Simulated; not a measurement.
Entries from a set of simulations; values are calculated unless marked as measured.

```json
{"subject": "Effective band structure of SrSn7Te8 (Sn on 88 % of the Sr sites, one arrangement)", "lattice_ang": [[0.0, -6.3227, -6.3227], [6.3227, 6.3227, 0.0], [6.3227, 0.0, 6.3227]], "atoms": [["Te", 0.2459, 0.2541, 0.2459], ["Te", 0.2459, 0.7459, 0.2459], ["Te", 0.25, 0.25, 0.75], ["Te", 0.2459, 0.7459, 0.7541], ["Te", 0.7541, 0.2541, 0.2459], ["Te", 0.75, 0.75, 0.25], ["Te", 0.7541, 0.2541, 0.7541], ["Te", 0.7541, 0.7459, 0.7541], ["Sn", 0.5, 0.0, 0.0], ["Sn", 0.5, 0.5, 0.0], ["Sr", 0.5, 0.0, 0.5], ["Sn", 0.5, 0.5, 0.5], ["Sn", 0.0, 0.0, 0.0], ["Sn", 0.0, 0.5, 0.0], ["Sn", 0.0, 0.0, 0.5], ["Sn", 0.0, 0.5, 0.5]], "method": "DFT, PBE, plane-wave PAW, default files, scalar-relativistic", "program": "unnamed code", "settings_of_one_run": "cutoff 420 eV, 4×4×4 k-mesh, Fermi-Dirac occupations, smearing width 0.02 eV, photon energies (21.2, 100, 150, 1486.7, 8047.8) eV, gaussian fwhm 0.15 eV, lorentzian fwhm at zero 0.2 eV, lorentzian slope 0.05 eV per eV, sample temperature 300 K, light linear, analyser angle 10 deg from the beam (unpolarised) or the polarisation (linear), emission gaussian fwhm 0.5 eV, DOS method Gaussian, spectral half width 0.15 eV, supercell matrix ([-2, 0, 0], [0, 0, 2], [0, 2, 0]), paw, PAW set soft 2", "cost": "3 runs, 50 s in all on 8 threads of Intel Xeon at 2.60GHz (Ice Lake), shared host (the runs of this entry)", "notes": "The structure was built from a prototype and need not be the compound’s stable phase. At 1486.7 eV the valence spectrum has its highest listed peaks within 13 eV at 1.2 eV (Te 5p), 1.8 eV (Te 5p), 2.5 eV (Te 5p), 3.3 eV (Te 5p) and 11.3 eV (Te 5s), and the deeper Sn 4d line at 21.9 eV is higher still (without the spin–orbit splitting that a measurement shows). Spin–orbit coupling is left out, which matters for the heavy atoms here.", "results": {"least_gap_of_the_main_run_on_its_meshes_and_path": "under 0.05 eV or none", "weight_of_the_stored_levels_near_the_edges_6_ev_each_way_at_most_held_by_levels_of_under_half_a_state": "41 %, in 16.6 levels a point", "strongest_listed_peak_within_13_ev_of_the_zero_at_1486p7_ev": "2.5 eV binding, mostly Te 5p", "strongest_listed_peak_within_13_ev_of_the_zero_at_21p2_ev": "2.5 eV binding, mostly Te 5p"}}
```

[Logs are printed without paths, hosts, clocks, repeated set-up lines and the standing remarks that a program may print on its own settings, such as how far it seeks lower states.]

[Hosts, paths, dates, database ids (printed as entryN), source tags and the programs' standing remarks are cut or masked in the printed files.]

[Maps of the electrostatic potential energy from the program leave out the sawtooth potential of an applied field or a dipole correction, so their vacuum need not be flat; work functions include it.]
